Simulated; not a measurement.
# Photoemission of OH on a BN sheet in every 6 sites, part 3 of 5

Wanted: the XPS lines and the band structure of OH on a BN sheet in every 6 sites.

DFT, PBEsol, plane-wave PAW, default files, scalar-relativistic (the session's first sound run).

So far, gap on the path (eV): step 2 (the plain sheet) 4.62.

## (4) Bands, DOS and potential (continued)

A(k,E), total, spin up over k along the path and E. Zero: Fermi level.

Ten even steps from '_' (0.00 eV⁻¹) to '@' (1.46 eV⁻¹), each cell a mean:
```
====::________________________________________________::====
____________________________________________________________
____________________________________________________________
____________________________________________________________
____________________________________________________________
____________________________________________________________
____________________________________________________________
####==::............::------::..____________..::--====++**##
..::==++::______..::++**####**==::----==++****++======--::..
......::++==----++++**##**##++==++::________......::::::....
......::::----==++++==::::..--**--++####++==------..........
======::..--**==--%%##++++**##@@**::------========--....--==
______..::....++%%--__________..**%%--....__....::..::..____
______....--**##**--..______..::++==++%%##++==--::--::______
......::--##****::--++++++++++==--++--..::------++--::......
..::----++..++..____..::....::..__..**::____....__--==--::..
::..--==--**......____..::..__________----..____..__----..::
__==++==::----....::..______..::------==--::::::::::::==++__
@@++..--**..____..____........________--::____________..==@@
%%%%##==______________......____________====__________::**%%
__________________________________________==##****##%%##..__
______________________________________________::::..________
```
Columns: k along the path (Å⁻¹) from 0 to 3.95; rows upwards: E (eV) from -9.7 to 4.7.

A(k,E), total, spin dn over k along the path and E. Zero: Fermi level.

Ten even steps from '0' (0.00 eV⁻¹) to '9' (1.61 eV⁻¹), each cell a mean:
```
431000000000000000000000000134
000000000000000000000000000000
000000000000000000000000000000
000000000000000000000000000000
000000000000000000000000000000
000000000000000000000000000000
663211100012221000000023444466
013400000111211122233432113310
111343222456865420011111222111
011123222364246223212332210100
431122344456667733575322222123
012212347831111795200122210220
000011144100000024532211221000
111113765555555555355533111111
000245442100000124300123553000
222333400012221000441111014322
003443011000000001111122211400
145223210120001222242200112351
941550001001110000024000000039
576100000000000000001500000365
000000000000000000000166777400
000000000000000000000000000000
```
Columns: k along the path (Å⁻¹) from 0 to 3.95; rows upwards: E (eV) from -9.7 to 4.7.

Peaks of A(k,E) at the labelled points: for each region the eleven nearest the zero at most, each over 6 % of that point's highest, less those above the energy where the solved bands run out; weight and spread sum the levels within three half widths or 0.3 eV, so near peaks share levels. Peaks of the spectral function:

| point | weight on | E (eV) | A (1/eV) | weight near the peak | rms spread of levels (eV) |
| --- | --- | --- | --- | --- | --- |
| K | total | -4.28 | 0.728 | 0.167 | 0 |
| K | total | -2.68 | 1.597 | 0.923 | 0.109 |
| K | total | -2.48 | 2.121 | 0.923 | 0.109 |
| K | total | -2.12 | 1.254 | 0.27 | 0 |
| K | total | -1.34 | 0.719 | 0.269 | 0.116 |
| K | total | -1.1 | 0.645 | 0.411 | 0.212 |
| K | total | -0.84 | 0.727 | 0.26 | 0.133 |
| K | total | -0.52 | 0.883 | 0.168 | 0 |
| K | total | -0.1 | 2.371 | 0.799 | 0.053 |
| K | total | 0.46 | 1.914 | 0.855 | 0.108 |
| K | total | 0.66 | 2.004 | 0.855 | 0.108 |
| Γ | total | -4.28 | 2.784 | 0.665 | 0 |
| Γ | total | -2.68 | 1.994 | 1.154 | 0.109 |
| Γ | total | -2.48 | 2.701 | 1.154 | 0.109 |
| Γ | total | -2.12 | 2.105 | 0.461 | 0 |
| Γ | total | -1.34 | 3.223 | 1.462 | 0.117 |
| Γ | total | -1.1 | 3.656 | 2.178 | 0.203 |
| Γ | total | -0.84 | 3.374 | 1.48 | 0.134 |
| Γ | total | -0.54 | 2.974 | 1.381 | 0.152 |
| Γ | total | -0.2 | 1.478 | 0.402 | 0.051 |
| Γ | total | 0.46 | 0.835 | 0.291 | 0.106 |
| Γ | total | 0.66 | 0.587 | 0.291 | 0.106 |
| M | total | -4.16 | 1.627 | 0.666 | 0.081 |
| M | total | -3.82 | 0.829 | 0.269 | 0.09 |
| M | total | -3.64 | 0.722 | 0.269 | 0.09 |
| M | total | -3.06 | 1.216 | 0.818 | 0.131 |
| M | total | -2.78 | 2.431 | 0.818 | 0.131 |
| M | total | -2.44 | 1.359 | 0.275 | 0 |
| M | total | -2.12 | 1.808 | 0.409 | 0 |
| M | total | -1.72 | 1.688 | 0.392 | 0 |
| M | total | -1.1 | 1.142 | 0.252 | 0 |
| M | total | -0.54 | 3.002 | 0.912 | 0.057 |
| M | total | 0.18 | 2.799 | 0.691 | 0 |

The DOS has structure finer than the step of the table below, so its rows give means over 1 eV, whole bins alone (the curve runs from -21.0 to 8.78 eV). Peaks (eV: height): total -4.3: 4.41, -2.5: 3.89, 7.0: 3.82, 8.0: 5.04; N 2p -4.3: 2.52, -2.7: 1.97, -0.5: 2.09, 0.2: 1.61; O 2p -6.5: 0.822, -2.1: 1.13, -1.1: 1.61, -0.6: 1.59; B 2p -14.6: 1.03, -4.3: 1.21, 5.7: 1.33, 8.0: 1.34; B 2s -18.9: 0.338, -16.9: 0.359, -8.3: 0.396, -7.0: 0.259.

DOS against E, zero at the Fermi level; means over each step; 7 of 8 lines; values in states/eV/cell:

| E (eV) | total | N 2p | O 2p | B 2p | B 2s | N 2s | H 1s |
| --- | --- | --- | --- | --- | --- | --- | --- |
| -20 | 3.0e-4 | 3.0e-6 | 7.2e-6 | 1.8e-5 | 4.3e-5 | 2.7e-5 | 3.2e-5 |
| -19 | 1.97 | 0.0276 | 0.0481 | 0.165 | 0.187 | 0.0957 | 0.221 |
| -18 | 0.0402 | 5.8e-4 | 9.0e-4 | 0.00366 | 0.00431 | 0.00375 | 0.00414 |
| -17 | 1.12 | 0.0294 | 0.00762 | 0.173 | 0.257 | 0.515 | 0.0178 |
| -16 | 1.40 | 0.0648 | 0.00554 | 0.360 | 0.216 | 0.691 | 0.00777 |
| -15 | 2.14 | 0.0602 | 0.00868 | 0.719 | 0.144 | 1.15 | 0.00599 |
| -14 | 1.34 | 0.0141 | 0.00360 | 0.496 | 0.0353 | 0.773 | 9.6e-4 |
| -13 | 6.4e-4 | 0 | 0 | 2.5e-4 | 1.9e-6 | 3.9e-4 | 0 |
| -12 | 0 | 0 | 0 | 0 | 0 | 0 | 0 |
| -11 | 0 | 0 | 0 | 0 | 0 | 0 | 0 |
| -10 | 0 | 0 | 0 | 0 | 6.9e-7 | 0 | 0 |
| -9 | 0.855 | 0.517 | 0.0593 | 0.0868 | 0.159 | 0.0107 | 0.0114 |
| -8 | 2.08 | 1.17 | 0.186 | 0.314 | 0.294 | 0.0585 | 0.0347 |
| -7 | 2.14 | 0.878 | 0.525 | 0.348 | 0.189 | 0.0647 | 0.105 |
| -6 | 1.94 | 0.914 | 0.355 | 0.390 | 0.120 | 0.0548 | 0.0745 |
| -5 | 2.88 | 1.56 | 0.330 | 0.710 | 0.137 | 0.0402 | 0.0363 |
| -4 | 3.19 | 1.80 | 0.358 | 0.856 | 0.0627 | 0.0258 | 0.0173 |
| -3 | 2.79 | 1.47 | 0.583 | 0.563 | 0.0358 | 0.0348 | 0.0234 |
| -2 | 3.00 | 1.52 | 0.839 | 0.507 | 0.0172 | 0.0285 | 0.0169 |
| -1 | 3.05 | 1.44 | 1.29 | 0.243 | 0.00596 | 0.0281 | 0.00421 |
| 0 | 1.97 | 1.40 | 0.471 | 0.0641 | 0.00111 | 0.00550 | 0.00439 |
| 1 | 0.115 | 0.0906 | 0.0216 | 0.00153 | 3.2e-5 | 2.1e-4 | 1.7e-4 |
| 2 | 0 | 0 | 0 | 0 | 0 | 0 | 0 |
| 3 | 0 | 0 | 0 | 0 | 0 | 0 | 0 |
| 4 | 0.0425 | 0.00112 | 7.6e-5 | 0.0409 | 3.9e-5 | 1.8e-5 | 3.5e-6 |
| 5 | 1.21 | 0.119 | 0.0197 | 0.747 | 0.0221 | 0.0173 | 0.0857 |
| 6 | 2.38 | 0.244 | 0.0561 | 0.843 | 0.0377 | 0.0425 | 0.244 |
| 7 | 2.85 | 0.194 | 0.0713 | 0.552 | 0.0524 | 0.0604 | 0.318 |
| 8 | 3.50 | 0.267 | 0.0560 | 0.751 | 0.0619 | 0.0633 | 0.101 |

Sums over each group's atoms; a table of it gives point samples, which can step over narrow peaks. The DOS of the group by E, zero at the Fermi level; 7 of 9 lines; values in states/eV:

| E (eV) | centre: N 2p | centre: O 2p | next shell: B 2p | centre: B 2p | next shell: B 2s | centre: N 2s | centre: B 2s |
| --- | --- | --- | --- | --- | --- | --- | --- |
| -20 | 0 | 0 | 0 | 0 | 0 | 0 | 0 |
| -19 | 0.0456 | 0.0802 | 0.0878 | 0.186 | 0.0509 | 0.162 | 0.262 |
| -18 | 0 | 0 | 0 | 7.7e-7 | 0 | 0 | 8.9e-7 |
| -17 | 0.0286 | 0.0104 | 0.0706 | 0.114 | 0.282 | 0.620 | 0.0483 |
| -16 | 0.0605 | 0.00428 | 0.188 | 0.130 | 0.173 | 0.610 | 0.0209 |
| -15 | 0.0632 | 0.00896 | 0.507 | 0.175 | 0.0963 | 1.09 | 0.0478 |
| -14 | 0.0102 | 0.00282 | 0.331 | 0.116 | 0.0144 | 0.693 | 0.00706 |
| -13 | 0 | 0 | 0 | 0 | 0 | 0 | 0 |
| -12 | 0 | 0 | 0 | 0 | 0 | 0 | 0 |
| -11 | 0 | 0 | 0 | 0 | 0 | 0 | 0 |
| -10 | 0 | 0 | 0 | 0 | 0 | 0 | 0 |
| -9 | 0.403 | 0.0436 | 0.0380 | 0.0176 | 0.0807 | 0.00680 | 0.0486 |
| -8 | 1.25 | 0.175 | 0.239 | 0.140 | 0.192 | 0.0592 | 0.0976 |
| -7 | 1.03 | 0.599 | 0.192 | 0.183 | 0.161 | 0.0813 | 0.0774 |
| -6 | 0.946 | 0.202 | 0.241 | 0.121 | 0.119 | 0.0591 | 0.0107 |
| -5 | 1.70 | 0.360 | 0.430 | 0.321 | 0.111 | 0.0476 | 0.0548 |
| -4 | 1.74 | 0.288 | 0.633 | 0.200 | 0.0264 | 0.0203 | 0.0331 |
| -3 | 1.50 | 0.524 | 0.382 | 0.181 | 0.0343 | 0.0390 | 0.00742 |
| -2 | 1.46 | 0.874 | 0.389 | 0.0942 | 0.0145 | 0.0285 | 0.00214 |
| -1 | 1.21 | 1.41 | 0.198 | 0.0218 | 0.00536 | 0.0320 | 5.6e-4 |
| 0 | 1.24 | 0.348 | 0.0462 | 0.00717 | 4.7e-4 | 0.00426 | 5.6e-4 |
| 1 | 0.00471 | 0.00109 | 4.7e-5 | 5.7e-6 | 7.6e-7 | 6.6e-6 | 0 |
| 2 | 0 | 0 | 0 | 0 | 0 | 0 | 0 |
| 3 | 0 | 0 | 0 | 0 | 0 | 0 | 0 |
| 4 | 0 | 0 | 6.1e-5 | 0 | 0 | 0 | 0 |
| 5 | 0.110 | 0.0183 | 0.720 | 0.0138 | 0.0221 | 0.0175 | 0.00364 |
| 6 | 0.249 | 0.0577 | 0.743 | 0.0778 | 0.0371 | 0.0457 | 0.00263 |
| 7 | 0.260 | 0.101 | 0.665 | 0.0477 | 0.0564 | 0.0658 | 0.00110 |
| 8 | 0.460 | 0.0750 | 0.970 | 0.220 | 0.0508 | 0.0596 | 0.00481 |

Simulated valence spectra by photon energy, shown to 13 eV, since a deeper line would dwarf them at some energies; the 100 % can be that line's tail at the edge; this run's widths, added to any smearing of the DOS itself: Gaussian 0.6 eV, Lorentzian 0.05 eV plus 0.03 an eV of depth. Intensity against binding energy, zero at the Fermi level; values in % of the maximum within 13 eV:

| binding energy (eV) | 21.2 eV | 100 eV | 1486.7 eV | 8047.8 eV | 9251.7 eV |
| --- | --- | --- | --- | --- | --- |
| -1.0 | 1.11 | 0.977 | 1.34 | 1.48 | 1.49 |
| -0.5 | 3.51 | 2.88 | 2.91 | 2.37 | 2.34 |
| 0.0 | 31.9 | 25.9 | 20.8 | 11.2 | 10.7 |
| 0.5 | 89.6 | 83.2 | 60.8 | 31.0 | 29.4 |
| 1.0 | 97.6 | 98.4 | 71.5 | 40.1 | 38.5 |
| 1.5 | 79.6 | 72.0 | 63.1 | 45.9 | 45.0 |
| 2.0 | 84.8 | 74.5 | 82.4 | 77.2 | 77.0 |
| 2.5 | 95.6 | 82.1 | 99.3 | 99.8 | 99.8 |
| 3.0 | 72.8 | 56.8 | 76.0 | 79.9 | 80.1 |
| 3.5 | 58.0 | 41.3 | 57.3 | 60.0 | 60.1 |
| 4.0 | 72.7 | 44.9 | 64.7 | 66.2 | 66.2 |
| 4.5 | 80.6 | 49.5 | 73.7 | 77.2 | 77.3 |
| 5.0 | 66.4 | 41.6 | 64.1 | 69.0 | 69.1 |
| 5.5 | 48.8 | 30.9 | 48.8 | 53.8 | 54.0 |
| 6.0 | 48.1 | 34.5 | 48.9 | 53.0 | 53.1 |
| 6.5 | 60.6 | 50.0 | 59.4 | 59.7 | 59.6 |
| 7.0 | 54.9 | 44.4 | 57.6 | 60.6 | 60.6 |
| 7.5 | 42.2 | 29.6 | 49.2 | 56.6 | 56.9 |
| 8.0 | 43.1 | 26.6 | 49.7 | 57.5 | 57.8 |
| 8.5 | 38.5 | 23.1 | 44.2 | 50.3 | 50.4 |
| 9.0 | 18.9 | 11.3 | 23.2 | 27.2 | 27.3 |
| 9.5 | 5.02 | 3.29 | 8.33 | 11.1 | 11.2 |
| 10.0 | 1.95 | 1.53 | 5.47 | 8.36 | 8.50 |
| 10.5 | 1.18 | 1.12 | 5.35 | 8.73 | 8.90 |
| 11.0 | 0.830 | 0.974 | 5.96 | 10.1 | 10.3 |
| 11.5 | - | 0.956 | 7.20 | 12.5 | 12.8 |
| 12.0 | - | 1.04 | 9.39 | 16.7 | 17.0 |
| 12.5 | - | 1.30 | 13.6 | 24.4 | 25.0 |

Maxima picked by a test of local sharpness, so broad peaks and shoulders can be missing; peaks within 0.45 eV of a curve's cut are left out. Valence peaks, by row:

| photon energy (eV) | binding energy (eV) | height (% of the maximum within 13 eV) | main shell | its share (%) |
| --- | --- | --- | --- | --- |
| 21.2 | 8.1 | 43.45 | N 2p | 63.58 |
| 21.2 | 6.6 | 61.32 | O 2p | 43.67 |
| 21.2 | 4.4 | 81.58 | N 2p | 60.32 |
| 21.2 | 2.4 | 96.49 | N 2p | 44.98 |
| 21.2 | 0.8 | 100 | O 2p | 59.22 |
| 100 | 18.9 | 55.94 | O 2s | 89.28 |
| 100 | 16.65 | 17.08 | N 2s | 45.36 |
| 100 | 14.7 | 19.2 | N 2s | 75.22 |
| 100 | 6.6 | 50.96 | O 2p | 74.53 |
| 100 | 4.45 | 49.74 | O 2p | 50.84 |
| 100 | 2.35 | 84.39 | O 2p | 73.28 |
| 100 | 0.85 | 100 | O 2p | 84.74 |
| 1487 | 18.9 | 466.7 | O 2s | 93.34 |
| 1487 | 16.55 | 200.3 | N 2s | 68.09 |
| 1487 | 14.65 | 268.2 | N 2s | 91.89 |
| 1487 | 8.05 | 49.73 | B 2s | 31.34 |
| 1487 | 6.7 | 60.44 | O 2p | 33.5 |
| 1487 | 4.45 | 73.93 | O 2s | 33.55 |
| 1487 | 2.45 | 100 | O 2s | 38.25 |
| 1487 | 0.9 | 71.81 | O 2p | 63.53 |
| 8048 | 18.9 | 790.6 | O 2s | 93.45 |
| 8048 | 16.55 | 358.6 | N 2s | 71.04 |
| 8048 | 14.65 | 493.9 | N 2s | 93.24 |
| 8048 | 7.95 | 57.63 | N 2s | 43.54 |
| 8048 | 6.85 | 61.16 | N 2s | 46.16 |
| 8048 | 4.5 | 77.33 | O 2s | 53.9 |
| 8048 | 2.5 | 100 | O 2s | 64.78 |
| 9252 | 18.9 | 807.3 | O 2s | 93.46 |
| 9252 | 16.5 | 366.8 | N 2s | 72.15 |
| 9252 | 14.65 | 505.8 | N 2s | 93.29 |
| 9252 | 7.95 | 57.89 | N 2s | 44.4 |
| 9252 | 6.85 | 61.15 | N 2s | 47.3 |
| 9252 | 4.5 | 77.43 | O 2s | 54.98 |
| 9252 | 2.5 | 100 | O 2s | 66.15 |

From the Fermi level. Table of planar mean, electrostatic potential by z:

| z (Å) | planar mean, electrostatic potential (eV) |
| --- | --- |
| 0.0 | 6.17 |
| 0.5 | 6.04 |
| 1.0 | 5.99 |
| 1.5 | 5.99 |
| 2.0 | 5.99 |
| 2.5 | 5.99 |
| 3.0 | 5.99 |
| 3.5 | 5.99 |
| 4.0 | 5.99 |
| 4.5 | 5.98 |
| 5.0 | 5.93 |
| 5.5 | 5.66 |
| 6.0 | 4.14 |
| 6.5 | -4.91 |
| 7.0 | -20.7 |
| 7.5 | -10.9 |
| 8.0 | 1.60 |
| 8.5 | 3.11 |
| 9.0 | 1.46 |
| 9.5 | 3.83 |
| 10.0 | 6.10 |
| 10.5 | 6.37 |
| 11.0 | 6.41 |
| 11.5 | 6.42 |
| 12.0 | 6.42 |
| 12.5 | 6.42 |
| 13.0 | 6.42 |
| 13.5 | 6.42 |
| 14.0 | 6.42 |
| 14.5 | 6.42 |
| 15.0 | 6.42 |
| 15.5 | 6.42 |
| 16.0 | 6.33 |

The intensity has structure finer than the step of the table below, so its rows give means over 1 eV, whole bins alone (the curve runs from -21.0 to 1.38 eV). Peaks (eV: height): O K -6.6: 45.1, -2.3: 74.2, -0.9: 99.9; O K, E along x -6.5: 48.1, -2.3: 89.6, -1.0: 71.5; O K, E along y -0.9: 196; O K, E along z -6.6: 71.3, -2.3: 77.6; B K -14.6: 72.7, -4.3: 99.8, -2.6: 69.1.

Shapes are the site's partial DOS without matrix elements, which overweights lines from ligand s bands. Intensity against emission energy less the core level's binding energy, zero at the Fermi level; means over each step; 7 of 12 lines; values in % of the unpolarised maximum:

| emission energy less the core level's binding energy (eV) | O K | O K, E along x | O K, E along y | O K, E along z | B K | B K, E along x | B K, E along y |
| --- | --- | --- | --- | --- | --- | --- | --- |
| -20 | 0.560 | 0.989 | 0.329 | 0.363 | 2.80 | 2.06 | 2.05 |
| -19 | 2.17 | 4.02 | 1.25 | 1.25 | 11.2 | 6.72 | 6.68 |
| -18 | 0.973 | 1.72 | 0.563 | 0.634 | 7.38 | 6.40 | 6.39 |
| -17 | 0.674 | 0.998 | 0.370 | 0.654 | 18.8 | 22.5 | 22.5 |
| -16 | 0.645 | 0.776 | 0.340 | 0.819 | 36.8 | 51.0 | 51.1 |
| -15 | 0.732 | 0.760 | 0.403 | 1.03 | 62.2 | 90.0 | 90.4 |
| -14 | 0.512 | 0.557 | 0.340 | 0.638 | 45.6 | 67.3 | 67.1 |
| -13 | 0.325 | 0.341 | 0.202 | 0.430 | 7.18 | 10.5 | 10.4 |
| -12 | 0.388 | 0.391 | 0.223 | 0.549 | 2.41 | 3.37 | 3.36 |
| -11 | 0.576 | 0.557 | 0.298 | 0.872 | 1.67 | 2.26 | 2.25 |
| -10 | 1.18 | 1.05 | 0.496 | 1.99 | 2.09 | 2.83 | 2.79 |
| -9 | 6.32 | 4.74 | 1.82 | 12.4 | 11.7 | 16.8 | 16.7 |
| -8 | 15.8 | 13.2 | 4.90 | 29.4 | 29.5 | 42.1 | 42.0 |
| -7 | 36.1 | 36.4 | 12.4 | 59.3 | 36.2 | 41.8 | 39.4 |
| -6 | 29.2 | 34.6 | 12.9 | 40.2 | 42.7 | 44.6 | 44.3 |
| -5 | 26.4 | 32.5 | 19.7 | 26.9 | 72.3 | 73.4 | 76.3 |
| -4 | 29.7 | 33.7 | 24.5 | 30.8 | 82.8 | 78.4 | 81.2 |
| -3 | 47.6 | 57.2 | 39.0 | 46.6 | 60.2 | 49.8 | 52.5 |
| -2 | 67.3 | 75.5 | 63.8 | 62.6 | 52.9 | 34.2 | 31.1 |
| -1 | 89.9 | 66.3 | 170 | 33.6 | 26.4 | 14.0 | 12.7 |
| 0 | 30.6 | 20.7 | 55.1 | 14.3 | 6.58 | 1.99 | 2.19 |

Sums over each group's atoms; left-over states aren't shared out by site. Site centres, by row:

| group | element | shell | occupied states | centre of occupied part (eV) | centre up to the window's top (eV) |
| --- | --- | --- | --- | --- | --- |
| centre | H | 1s | 0.5837 | -11.49 | -1.025 |
| centre | O | 2s | 1.626 | -16.56 | -14.46 |
| centre | O | 2p | 4.899 | -3.464 | -2.894 |
| centre | B | 2s | 0.6188 | -11.77 | -11.42 |
| centre | B | 2p | 1.971 | -8.666 | -6.127 |
| centre | N | 2s | 3.579 | -14.43 | -13.19 |
| centre | N | 2p | 12.21 | -4.319 | -3.377 |
| next shell | B | 2s | 1.246 | -11.01 | -8.423 |
| next shell | B | 2p | 4.008 | -7.622 | -1.952 |

Shapes are the site's partial DOS without matrix elements, which overweights lines from ligand s bands. Emission peaks, by row, the first 40 of 53 rows:

| line | energy (eV) | height (%) |
| --- | --- | --- |
| O K | -6.6 | 45.15 |
| O K | -4.5 | 30.97 |
| O K | -2.3 | 74.3 |
| O K | -0.9 | 100 |
| O K, E along x | -18.85 | 4.894 |
| O K, E along x | -6.55 | 48.26 |
| O K, E along x | -4.6 | 36.03 |
| O K, E along x | -2.3 | 89.68 |
| O K, E along x | -1 | 71.6 |
| O K, E along y | -6.55 | 16.32 |
| O K, E along y | -4.55 | 24.69 |
| O K, E along y | -0.9 | 196.4 |
| O K, E along z | -6.65 | 71.49 |
| O K, E along z | -4.4 | 32.65 |
| O K, E along z | -2.3 | 77.57 |
| O K, E along z | -0.65 | 34.25 |
| B K | -18.85 | 13.82 |
| B K | -14.6 | 72.82 |
| B K | -8.05 | 31.7 |
| B K | -6.45 | 44.8 |
| B K | -4.35 | 100 |
| B K | -2.6 | 69.15 |
| B K, E along x | -18.8 | 8.096 |
| B K, E along x | -14.6 | 106.7 |
| B K, E along x | -8.05 | 45.61 |
| B K, E along x | -6.5 | 45.41 |
| B K, E along x | -4.35 | 92.37 |
| B K, E along x | -2.7 | 53.62 |
| B K, E along y | -18.85 | 8.042 |
| B K, E along y | -14.6 | 106.9 |
| B K, E along y | -8.05 | 45.97 |
| B K, E along y | -6.4 | 44.23 |
| B K, E along y | -4.45 | 94.84 |
| B K, E along y | -2.7 | 53.53 |
| B K, E along z | -18.85 | 25.32 |
| B K, E along z | -16.85 | 13.12 |
| B K, E along z | -6.45 | 44.85 |
| B K, E along z | -4.3 | 113.5 |
| B K, E along z | -2.35 | 105.7 |
| N K | -8.2 | 56 |

Broadened DOS, unweighted empty DOS against E, zero at the Fermi level; read off at these points:

| E (eV) | broadened DOS, unweighted empty DOS (states/eV/cell) |
| --- | --- |
| -0.50 | 0.0526 |
| 0.00 | 0.891 |
| 0.28 | 1.25 |
| 0.50 | 0.919 |
| 1.00 | 0.0880 |
| 1.50 | 7.8e-4 |
| 2.00 | 0 |
| 2.50 | 0 |
| 3.00 | 0 |
| 3.50 | 1.9e-4 |
| 4.00 | 0.0310 |
| 4.50 | 0.404 |
| 5.00 | 1.20 |
| 5.50 | 2.12 |
| 6.00 | 2.40 |
| 6.50 | 2.56 |
| 6.88 | 3.04 |
| 7.00 | 3.01 |
| 7.50 | 2.76 |
| 8.00 | 3.79 |

The spectra weight each projected shell by its atomic cross section (Dirac–Hartree–Slater) and angular factor, for unpolarised light with the analyser at 54.7° from the beam. Broadening, on top of any smearing of the DOS itself: a Gaussian of 0.6 eV and a Lorentzian of 0.05 eV plus 0.03 times the binding energy (full widths), Fermi edge at 300 K. Each atom is damped by exp[−depth/(λ cos θ)], θ = 75° from the normal, λ from the universal curve. Curves are cut 10 eV under the photon energy, above any shell that the free atom's threshold puts out of reach, or at the lower edge of the window: 11.2 eV at 21.2 eV, 21.1 eV at 100 eV, 21.1 eV at 1486.7 eV, 21.1 eV at 8047.8 eV and 21.1 eV at 9251.7 eV. Dipole terms alone, which is rough above 3 keV; no background, satellites or final-state effects.

Wall times in the study that this comes from, which may hold more runs than are used here (cutoff 420 eV), all on 4 threads of Arm Neoverse V1, shared host:

| run | level | formula | atoms | k-mesh | wall time |
| --- | --- | --- | --- | --- | --- |
| SCF, fields at the nuclei, bands and DOS | PBEsol | BN | 2 | 30×30×1 | 4.3 s |
| relaxation of atoms | PBEsol, spin-polarised | B3HN3O | 8 | 12×12×1 | 4.7 min |
| SCF, states at listed k-points, fields at the nuclei and DOS | PBEsol, spin-polarised | B3HN3O | 8 | 12×12×1 | 83 s |
| SCF and states at listed k-points | RPBE, spin-polarised | B3HN3O | 8 | 12×12×1 | 79 s |
| SCF and states at listed k-points | PBEsol, spin-polarised | B3HN3O | 8 | 12×12×1 | 1.8 min |

(Continued in part 4 of 5.)

[Logs are printed without paths, hosts, clocks, repeated set-up lines and the standing remarks that a program may print on its own settings, such as how far it seeks lower states.]

[Hosts, paths, dates, database ids (printed as entryN), source tags and the programs' standing remarks are cut or masked in the printed files.]

[Maps of the electrostatic potential energy from the program leave out the sawtooth potential of an applied field or a dipole correction, so their vacuum need not be flat; work functions include it.]
